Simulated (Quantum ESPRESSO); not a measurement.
# BN, zinc blende: the electronic dielectric constant against pressure

How does ε∞, from linear response (ph.x, fixed occupations, ions clamped), follow the pressure?

Calculated with Quantum ESPRESSO 7.5, PBEsol, GBRV 1.5 ultrasoft potentials, cutoff 680 eV, Fermi–Dirac smearing 0.02 eV, k-mesh 13×13×13, no spin polarisation, no spin-orbit coupling.

Reference cell, relaxed at zero pressure with PBEsol (F-43m): a = 2.5504 Å, b = 2.5504 Å, c = 2.5504 Å, α = 60.00°, β = 60.00°, γ = 60.00°.

```
atom       x       y       z
   N  0.7500  0.7500  0.7500
   B  0.0000  0.0000  0.0000
```

| pressure (GPa) | V (Å³/atom) | ε∞ | gap (eV) |
| --- | --- | --- | --- |
| −4 | 5.927 | 4.633 | 4.282 |
| 0 | 5.865 | 4.622 | 4.292 |
| 5 | 5.790 | 4.610 | 4.305 |
| 15 | 5.655 | 4.588 | 4.329 |
| 20 | 5.593 | 4.579 | 4.340 |
| 30 | 5.475 | 4.562 | 4.361 |

**Question.** Give the ε∞ and the long-wavelength refractive index at x = 10, a row left out above (x is the first column).

Least squares with ε = e0 + e1 x + e2 x² gives e0 = 4.6223, e1 = −0.0025427 and e2 = 1.791e-05. At x = 10 this is 4.599, so n = √ε = 2.144. The run itself gives 4.599, so the estimate misses by 0.000, a rounding's worth.

Along the table the mean ε∞ rises wherever the smallest gap falls, which need not be its cause. Semilocal functionals tend to give ε∞ too large, the k-mesh wasn't converged for it (a zone-centred mesh of this size overestimates it where the gap is small), and polar lattice vibrations add to the static constant, which isn't calculated here.

Measured cost of this study's runs, whether or not they are used above (Quantum ESPRESSO's pw.x, PBEsol, BN, 2 atoms, k-mesh 13×13×13, cutoff 680.3 eV), all on 4 MPI ranks of Arm Neoverse V2, shared host:

| run | runs | wall time |
| --- | --- | --- |
| cell relaxation | 1 | 3.6 s |
| cell relaxation, bands at fixed density and linear response | 5 | 12 to 16 s each |
| relaxation of atoms, bands at fixed density and linear response | 2 | 15 to 18 s each |

[Logs are printed without paths, hosts, clocks, repeated set-up lines and the standing remarks that a program may print on its own settings, such as how far it seeks lower states.]
